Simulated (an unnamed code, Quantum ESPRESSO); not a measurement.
# Gate doping of 1T-TiO2, 1 layer, part 3 of 7

How rigid are the bands of 1T-TiO2, 1 layer under field-effect doping?

Quantum ESPRESSO 7.5; plane-wave DFT, PBE, GBRV ultrasoft pseudopotentials; geometry by the unnamed code with PAW datasets.

So far. Step 3 (Ground state: neutral sheet, no gate): The run needed 16 iterations to bring the estimated error under 1e-07 Ry.

### 6. Bands along a path: neutral sheet, no gate

The density is frozen and the levels are solved along a path.

Contents of g0.bands.in:

```
&control
  prefix = 'g0.bands'
  outdir = './out'
  pseudo_dir = './pseudo'
  calculation = 'bands'
  tefield = .true.
  dipfield = .true.
/
&system
  ibrav = 0
  nat = 3
  ntyp = 2
  ecutwfc = 40
  ecutrho = 200
  occupations = 'smearing'
  smearing = 'fd'
  degauss = 0.004
  edir = 3
  emaxpos = 0.22511
  eopreg = 0.01
  eamp = 0.0
  nbnd = 18
/
&electrons
  conv_thr = 1e-07
  mixing_beta = 0.4
  electron_maxstep = 120
  mixing_mode = 'local-TF'
/
ATOMIC_SPECIES
  O   15.9990  o_pbe_v1.2.uspp.F.UPF
  Ti  47.8670  ti_pbe_v1.4.uspp.F.UPF
CELL_PARAMETERS angstrom
  2.98951011960843 -0.00000000000000 -0.00000000000000
  -1.49475505980422 2.58899170845156 0.00000000000000
  -0.00000000000000 0.00000000000000 24.46119212310000
ATOMIC_POSITIONS crystal
  O   0.666666666667 0.333333333333 0.460563680441
  Ti  0.000000000000 -0.000000000000 0.500000001947
  O   0.333333333333 0.666666666667 0.539436317612
K_POINTS crystal_b
4
  0.0000000000 0.0000000000 0.0000000000 14
  0.5000000000 0.0000000000 0.0000000000 14
  0.3333333333 0.3333333333 0.0000000000 14
  0.0000000000 0.0000000000 0.0000000000 1
```

The run is started by

```console
> cp -r out/g0.save out/g0.bands.save
> cp out/g0.xml out/g0.bands.xml
> OMP_NUM_THREADS=1 mpirun -n 4 pw.x -nk 4 -in g0.bands.in > g0.bands.out
```

Log:

```text
[banner, memory and clock lines left out]
Program PWSCF v.7.5 starts

          URL

     Presently no symmetry can be used with electric field

     Atomic positions and unit cell read from directory:
     ./out/g0.bands.save/

     G-vector sticks info

     bravais-lattice index     =            0
     lattice parameter (alat)  =       5.6494  a.u.
     unit-cell volume          =    1277.6294 (a.u.)^3
     number of atoms/cell      =            3
     number of atomic types    =            2
     number of electrons       =        24.00
     number of Kohn-Sham states=           18
     kinetic-energy cutoff     =      40.0000  Ry
     charge density cutoff     =     200.0000  Ry
     Exchange-correlation=  SLA  PW   PBX  PBC
                           (   1   4   3   4   0   0   0)

     celldm(1)=   5.649355  celldm(2)=   0.000000  celldm(3)=   0.000000
     celldm(4)=   0.000000  celldm(5)=   0.000000  celldm(6)=   0.000000

     crystal axes: (cart. coord. in units of alat)
               a(1) = (   1.000000  -0.000000  -0.000000 )
               a(2) = (  -0.500000   0.866025   0.000000 )
               a(3) = (  -0.000000   0.000000   8.182341 )

     reciprocal axes: (cart. coord. in units 2 pi/alat)
               b(1) = (  1.000000  0.577350  0.000000 )
               b(2) = (  0.000000  1.154701  0.000000 )
               b(3) = (  0.000000  0.000000  0.122214 )

     PseudoPot. # 1 for O  read from file:
     ./pseudo/o_pbe_v1.2.uspp.F.UPF
     Pseudo is Ultrasoft + core correction, Zval =  6.0
     Generated by new atomic code, or converted to UPF format
     Using radial grid of  737 points,  5 beta functions with:
                l(1) =   0
                l(2) =   0
                l(3) =   1
                l(4) =   1
                l(5) =   2
     Q(r) pseudized with  8 coefficients,  rinner =    0.900   0.900   0.900
                                                       0.900   0.900

     PseudoPot. # 2 for Ti read from file:
     ./pseudo/ti_pbe_v1.4.uspp.F.UPF
     Pseudo is Ultrasoft + core correction, Zval = 12.0
     Generated by new atomic code, or converted to UPF format
     Using radial grid of  851 points,  6 beta functions with:
                l(1) =   0
                l(2) =   0
                l(3) =   1
                l(4) =   1
                l(5) =   2
                l(6) =   2
     Q(r) pseudized with  6 coefficients,  rinner =    1.000   1.000   1.000
                                                       1.000   1.000

     atomic species   valence    mass     pseudopotential
     O                 6.00    15.99900     O ( 1.00)
     Ti               12.00    47.86700     Ti( 1.00)

     No symmetry found

   Cartesian axes

     site n.     atom                  positions (alat units)
         1        O      tau(   1) = (   0.5000000   0.2886751   3.7684892  )
         2        Ti     tau(   2) = (   0.0000000   0.0000000   4.0911707  )
         3        O      tau(   3) = (  -0.0000000   0.5773503   4.4138521  )

     number of k points=    43  Fermi-Dirac smearing, width (Ry)=  0.0040
                       cart. coord. in units 2pi/alat
        k(    1) = (   0.0000000   0.0000000   0.0000000), wk =   0.0465116
        k(    2) = (   0.0357143   0.0206197   0.0000000), wk =   0.0465116
        k(    3) = (   0.0714286   0.0412393   0.0000000), wk =   0.0465116
        k(    4) = (   0.1071429   0.0618590   0.0000000), wk =   0.0465116
        k(    5) = (   0.1428571   0.0824786   0.0000000), wk =   0.0465116
        k(    6) = (   0.1785714   0.1030983   0.0000000), wk =   0.0465116
        k(    7) = (   0.2142857   0.1237179   0.0000000), wk =   0.0465116
        k(    8) = (   0.2500000   0.1443376   0.0000000), wk =   0.0465116
        k(    9) = (   0.2857143   0.1649572   0.0000000), wk =   0.0465116
        k(   10) = (   0.3214286   0.1855769   0.0000000), wk =   0.0465116
        k(   11) = (   0.3571429   0.2061965   0.0000000), wk =   0.0465116
        k(   12) = (   0.3928571   0.2268162   0.0000000), wk =   0.0465116
        k(   13) = (   0.4285714   0.2474358   0.0000000), wk =   0.0465116
        k(   14) = (   0.4642857   0.2680555   0.0000000), wk =   0.0465116
        k(   15) = (   0.5000000   0.2886751   0.0000000), wk =   0.0465116
        k(   16) = (   0.4880952   0.3092948   0.0000000), wk =   0.0465116
        k(   17) = (   0.4761905   0.3299144   0.0000000), wk =   0.0465116
        k(   18) = (   0.4642857   0.3505341   0.0000000), wk =   0.0465116
        k(   19) = (   0.4523810   0.3711537   0.0000000), wk =   0.0465116
        k(   20) = (   0.4404762   0.3917734   0.0000000), wk =   0.0465116
        k(   21) = (   0.4285714   0.4123930   0.0000000), wk =   0.0465116
        k(   22) = (   0.4166667   0.4330127   0.0000000), wk =   0.0465116
        k(   23) = (   0.4047619   0.4536324   0.0000000), wk =   0.0465116
        k(   24) = (   0.3928571   0.4742520   0.0000000), wk =   0.0465116
        k(   25) = (   0.3809524   0.4948717   0.0000000), wk =   0.0465116
        k(   26) = (   0.3690476   0.5154913   0.0000000), wk =   0.0465116
        k(   27) = (   0.3571429   0.5361110   0.0000000), wk =   0.0465116
        k(   28) = (   0.3452381   0.5567306   0.0000000), wk =   0.0465116
        k(   29) = (   0.3333333   0.5773503   0.0000000), wk =   0.0465116
        k(   30) = (   0.3095238   0.5361110   0.0000000), wk =   0.0465116
        k(   31) = (   0.2857143   0.4948717   0.0000000), wk =   0.0465116
        k(   32) = (   0.2619048   0.4536324   0.0000000), wk =   0.0465116
        k(   33) = (   0.2380952   0.4123930   0.0000000), wk =   0.0465116
        k(   34) = (   0.2142857   0.3711537   0.0000000), wk =   0.0465116
        k(   35) = (   0.1904762   0.3299144   0.0000000), wk =   0.0465116
        k(   36) = (   0.1666667   0.2886751   0.0000000), wk =   0.0465116
        k(   37) = (   0.1428571   0.2474358   0.0000000), wk =   0.0465116
        k(   38) = (   0.1190476   0.2061965   0.0000000), wk =   0.0465116
        k(   39) = (   0.0952381   0.1649572   0.0000000), wk =   0.0465116
        k(   40) = (   0.0714286   0.1237179   0.0000000), wk =   0.0465116
        k(   41) = (   0.0476190   0.0824786   0.0000000), wk =   0.0465116
        k(   42) = (   0.0238095   0.0412393   0.0000000), wk =   0.0465116
        k(   43) = (   0.0000000   0.0000000   0.0000000), wk =   0.0465116

     Dense  grid:    61007 G-vectors     FFT dimensions: (  25,  25, 216)

     Smooth grid:    43723 G-vectors     FFT dimensions: (  24,  24, 192)

     Check: negative core charge=   -0.000002

     The potential is recalculated from file :
     ./out/g0.bands.save/charge-density

[...]
1.1436   3.5843

          k = 0.3214 0.1856 0.0000 (  5468 PWs)   bands (ev):

   -61.8034 -38.2694 -38.0341 -37.9273 -22.0359 -21.4925  -9.4323  -8.4906
    -8.4519  -7.5704  -6.7039  -5.6981  -2.4042  -1.8227  -1.5614   0.4340
     1.1529   4.0507

          k = 0.3571 0.2062 0.0000 (  5458 PWs)   bands (ev):

   -61.7966 -38.3227 -38.0217 -37.9379 -21.9935 -21.4569  -9.5781  -8.4480
    -8.3887  -7.4379  -6.7426  -5.8279  -2.4253  -1.7916  -1.6276   0.5192
     1.1747   4.5568

          k = 0.3929 0.2268 0.0000 (  5476 PWs)   bands (ev):

   -61.7909 -38.3669 -38.0114 -37.9467 -21.9885 -21.3946  -9.7390  -8.3510
    -8.3471  -7.3125  -6.7556  -5.9691  -2.4675  -1.7813  -1.6748   0.6208
     1.2025   5.0938

          k = 0.4286 0.2474 0.0000 (  5480 PWs)   bands (ev):

   -61.7866 -38.3999 -38.0036 -37.9533 -21.9991 -21.3320  -9.8761  -8.3232
    -8.2292  -7.2340  -6.7531  -6.0873  -2.5181  -1.7827  -1.7029   0.7147
     1.2289   5.6502

          k = 0.4643 0.2681 0.0000 (  5468 PWs)   bands (ev):

   -61.7839 -38.4203 -37.9987 -37.9574 -22.0102 -21.2880  -9.9661  -8.3118
    -8.1226  -7.2114  -6.7461  -6.1574  -2.5591  -1.7875  -1.7167   0.7802
     1.2476   6.1986

          k = 0.5000 0.2887 0.0000 (  5452 PWs)   bands (ev):

   -61.7830 -38.4272 -37.9970 -37.9588 -22.0146 -21.2723  -9.9972  -8.3086
    -8.0785  -7.2129  -6.7427  -6.1787  -2.5747  -1.7897  -1.7207   0.8036
     1.2543   6.5501

          k = 0.4881 0.3093 0.0000 (  5460 PWs)   bands (ev):

   -61.7829 -38.4261 -37.9969 -37.9610 -22.0111 -21.2748  -9.9890  -8.3455
    -8.0393  -7.2134  -6.7570  -6.1802  -2.5707  -1.7882  -1.7197   0.8036
     1.2453   6.5671

          k = 0.4762 0.3299 0.0000 (  5472 PWs)   bands (ev):

   -61.7826 -38.4227 -37.9964 -37.9675 -22.0005 -21.2820  -9.9646  -8.4203
    -7.9573  -7.2160  -6.7982  -6.1848  -2.5596  -1.7835  -1.7161   0.8035
     1.2190   6.6168

          k = 0.4643 0.3505 0.0000 (  5486 PWs)   bands (ev):

   -61.7821 -38.4171 -37.9957 -37.9782 -21.9833 -21.2940  -9.9242  -8.5026
    -7.8628  -7.2247  -6.8594  -6.1929  -2.5442  -1.7757  -1.7093   0.8032
     1.1779   6.6953

          k = 0.4524 0.3712 0.0000 (  5470 PWs)   bands (ev):

   -61.7815 -38.4093 -37.9947 -37.9927 -21.9598 -21.3102  -9.8687  -8.5836
    -7.7649  -7.2494  -6.9273  -6.2054  -2.5285  -1.7645  -1.6982   0.8025
     1.1257   6.7964

          k = 0.4405 0.3918 0.0000 (  5456 PWs)   bands (ev):

   -61.7807 -38.3995 -38.0108 -37.9935 -21.9308 -21.3305  -9.7989  -8.6600
    -7.6667  -7.3062  -6.9813  -6.2230  -2.5165  -1.7499  -1.6820   0.8014
     1.0667   6.9120

          k = 0.4286 0.4124 0.0000 (  5472 PWs)   bands (ev):

   -61.7798 -38.3876 -38.0318 -37.9922 -21.8970 -21.3543  -9.7163  -8.7300
    -7.5698  -7.4038  -7.0080  -6.2468  -2.5111  -1.7320  -1.6607   0.7995
     1.0052   7.0345

          k = 0.4167 0.4330 0.0000 (  5470 PWs)   bands (ev):

   -61.7789 -38.3739 -38.0555 -37.9907 -21.8594 -21.3810  -9.6224  -8.7928
    -7.5318  -7.4747  -7.0130  -6.2776  -2.5138  -1.7109  -1.6357   0.7969
     0.9454   7.1603

          k = 0.4048 0.4536 0.0000 (  5466 PWs)   bands (ev):

   -61.7779 -38.3585 -38.0810 -37.9892 -21.8192 -21.4101  -9.5197  -8.8477
    -7.6755  -7.3822  -7.0066  -6.3162  -2.5242  -1.6872  -1.6089   0.7935
     0.8907   7.2904

          k = 0.3929 0.4743 0.0000 (  5444 PWs)   bands (ev):

   -61.7769 -38.3415 -38.1078 -37.9877 -21.7775 -21.4407  -9.4112  -8.8944
    -7.8240  -7.2924  -6.9951  -6.3625  -2.5406  -1.6616  -1.5832   0.7893
     0.8439   7.4268

          k = 0.3810 0.4949 0.0000 (  5456 PWs)   bands (ev):

   -61.7760 -38.3230 -38.1354 -37.9864 -21.7355 -21.4723  -9.3009  -8.9329
    -7.9686  -7.2058  -6.9824  -6.4159  -2.5606  -1.6351  -1.5614   0.7845
     0.8069   7.5706

          k = 0.3690 0.5155 0.0000 (  5438 PWs)   bands (ev):

   -61.7752 -38.3034 -38.1629 -37.9852 -21.6947 -21.5040  -9.1950  -8.9632
    -8.1007  -7.1236  -6.9710  -6.4744  -2.5811  -1.6091  -1.5457   0.7793
     0.7806   7.7211

          k = 0.3571 0.5361 0.0000 (  5442 PWs)   bands (ev):

   -61.7746 -38.2826 -38.1897 -37.9842 -21.6564 -21.5351  -9.1026  -8.9857
    -8.2102  -7.0488  -6.9627  -6.5335  -2.5991  -1.5850  -1.5379   0.7651
     0.7737   7.8749

          k = 0.3452 0.5567 0.0000 (  5416 PWs)   bands (ev):

   -61.7742 -38.2611 -38.2152 -37.9836 -21.6219 -21.5648  -9.0366  -9.0009
    -8.2835  -6.9893  -6.9590  -6.5832  -2.6117  -1.5642  -1.5386   0.7595
     0.7680   8.0197

          k = 0.3333 0.5774 0.0000 (  5406 PWs)   bands (ev):

   -61.7740 -38.2389 -38.2388 -37.9833 -21.5936 -21.5913  -9.0105  -9.0090
    -8.3088  -6.9622  -6.9605  -6.6046  -2.6165  -1.5480  -1.5479   0.7621
     0.7622   8.0996

          k = 0.3095 0.5361 0.0000 (  5428 PWs)   bands (ev):

   -61.7747 -38.2782 -38.1932 -37.9844 -21.6389 -21.5538  -9.0567  -9.0121
    -8.2360  -7.0312  -6.9869  -6.5209  -2.5942  -1.5892  -1.5333   0.7497
     0.7820   7.6882

          k = 0.2857 0.4949 0.0000 (  5428 PWs)   bands (ev):

   -61.7768 -38.3040 -38.1474 -37.9876 -21.6698 -21.5487  -9.1323  -9.0041
    -8.1162  -7.1658  -7.0414  -6.3509  -2.5230  -1.6486  -1.5461   0.7361
     0.8012   6.9647

          k = 0.2619 0.4536 0.0000 (  5424 PWs)   bands (ev):

   -61.7806 -38.3137 -38.1031 -37.9930 -21.6818 -21.5820  -9.1611  -9.0006
    -8.0400  -7.2780  -7.1203  -6.1581  -2.4078  -1.7076  -1.5875   0.7229
     0.7975   6.2288

          k = 0.2381 0.4124 0.0000 (  5448 PWs)   bands (ev):

   -61.7859 -38.3060 -38.0627 -37.9995 -21.6731 -21.6551  -9.1225  -9.0165
    -8.0385  -7.3292  -7.2158  -5.9640  -2.2711  -1.7435  -1.6562   0.7156
     0.7581   5.5332

          k = 0.2143 0.3712 0.0000 (  5430 PWs)   bands (ev):

   -61.7929 -38.2809 -38.0357 -37.9983 -21.7657 -21.6436  -9.0581  -9.0203
    -8.1087  -7.3191  -7.3016  -5.7853  -2.1576  -1.7495  -1.7276   0.6865
     0.7237   4.8535

          k = 0.1905 0.3299 0.0000 (  5462 PWs)   bands (ev):

   -61.8010 -38.2400 -38.0378 -37.9741 -21.9072 -21.5953  -9.1181  -8.8804
    -8.2289  -7.4107  -7.1966  -5.6413  -2.1111  -1.8643  -1.6433   0.6033
     0.7582   4.2214

          k = 0.1667 0.2887 0.0000 (  5468 PWs)   bands (ev):

   -61.8101 -38.1860 -38.0510 -37.9447 -22.0706 -21.5315  -9.1804  -8.7587
    -8.3723  -7.4421  -7.0288  -5.5516  -2.1264  -1.9970  -1.5238   0.5405
     0.8253   3.6562

          k = 0.1429 0.2474 0.0000 (  5469 PWs)   bands (ev):

   -61.8195 -38.1231 -38.0666 -37.9183 -22.2449 -21.4573  -9.2294  -8.7297
    -8.5176  -7.3422  -6.8174  -5.5314  -2.1836  -2.1432  -1.4082   0.5306
     0.9217   3.1590

          k = 0.1190 0.2062 0.0000 (  5485 PWs)   bands (ev):

   -61.8287 -38.0825 -38.0562 -37.8959 -22.4186 -21.3785  -9.2550  -8.8014
    -8.6625  -7.0935  -6.5822  -5.5841  -2.2972  -2.2748  -1.3113   0.5940
     1.0347   2.7295

          k = 0.0952 0.1650 0.0000 (  5481 PWs)   bands (ev):

   -61.8372 -38.0974 -37.9907 -37.8778 -22.5799 -21.3019  -9.2541  -8.9092
    -8.8125  -6.7520  -6.3448  -5.6951  -2.4510  -2.3941  -1.2357   0.7311
     1.1475   2.3675

          k = 0.0714 0.1237 0.0000 (  5469 PWs)   bands (ev):

   -61.8445 -38.1102 -37.9323 -37.8640 -22.7181 -21.2339  -9.2307  -9.0105
    -8.9532  -6.3838  -6.1377  -5.8255  -2.5940  -2.5320  -1.1806   0.9215
     1.2449   2.0742

          k = 0.0476 0.0825 0.0000 (  5471 PWs)   bands (ev):

   -61.8501 -38.1201 -37.8863 -37.8543 -22.8240 -21.1805  -9.1956  -9.0898
    -9.0658  -6.0728  -6.0483  -5.8498  -2.7134  -2.6707  -1.1441   1.1280
     1.3164   1.8551

          k = 0.0238 0.0412 0.0000 (  5467 PWs)   bands (ev):

   -61.8535 -38.1263 -37.8568 -37.8485 -22.8905 -21.1464  -9.1644  -9.1443
    -9.1331  -6.1471  -5.8069  -5.7575  -2.7942  -2.7802  -1.1239   1.2990
     1.3571   1.7197

          k = 0.0000 0.0000 0.0000 (  5481 PWs)   bands (ev):

   -61.8547 -38.1284 -37.8466 -37.8466 -22.9132 -21.1347  -9.1672  -9.1519
    -9.1519  -6.1821  -5.7176  -5.7176  -2.8230  -2.8230  -1.1175   1.3693
     1.3693   1.6744

     XML data file, pseudopotentials, collected wavefunctions

[key lines of the parts left out:]
Dipole field         -0.0000 Ry au,
```

Numbers from this step:

```
valence top, on the run's zero       : -5.531 eV
conduction bottom, on the run's zero : -2.823 eV
gap by band count                    : 2.708 eV
```

Band numbers count within the set of bands kept for display. The electronic bands at the labelled points (eV, zero at the highest filled level of the SCF mesh; v1 is the highest filled band, c1 the lowest empty one):

| point | v4 | v3 | v2 | v1 | c1 | c2 | c3 | c4 |
| --- | --- | --- | --- | --- | --- | --- | --- | --- |
| Γ | -3.60 | -0.63 | -0.17 | -0.17 | 2.73 | 2.73 | 4.43 | 6.92 |
| halfway | -2.97 | -2.01 | -0.98 | -0.03 | 3.12 | 3.57 | 4.15 | 5.95 |
| M | -2.53 | -1.66 | -1.19 | -0.63 | 2.97 | 3.76 | 3.83 | 6.35 |
| halfway | -1.98 | -1.93 | -1.46 | -0.73 | 3.04 | 3.84 | 3.91 | 6.35 |
| K | -2.76 | -1.41 | -1.41 | -1.06 | 2.93 | 4.00 | 4.00 | 6.31 |
| halfway | -2.82 | -1.89 | -1.48 | 0.00 | 3.42 | 3.55 | 4.03 | 6.09 |
| Γ | -3.60 | -0.63 | -0.17 | -0.17 | 2.73 | 2.73 | 4.43 | 6.92 |

Along this path the valence top lies between K and Γ and the conduction bottom at Γ.

(Continued in part 4 of 7.)

[Logs are printed without paths, hosts, clocks, repeated set-up lines and the standing remarks that a program may print on its own settings, such as how far it seeks lower states.]

[Hosts, paths, dates, database ids (printed as entryN), source tags and the programs' standing remarks are cut or masked in the printed files.]

[Maps of the electrostatic potential energy from the unnamed code leave out the sawtooth potential of an applied field or a dipole correction, so their vacuum need not be flat; planar profiles and work functions include it.]
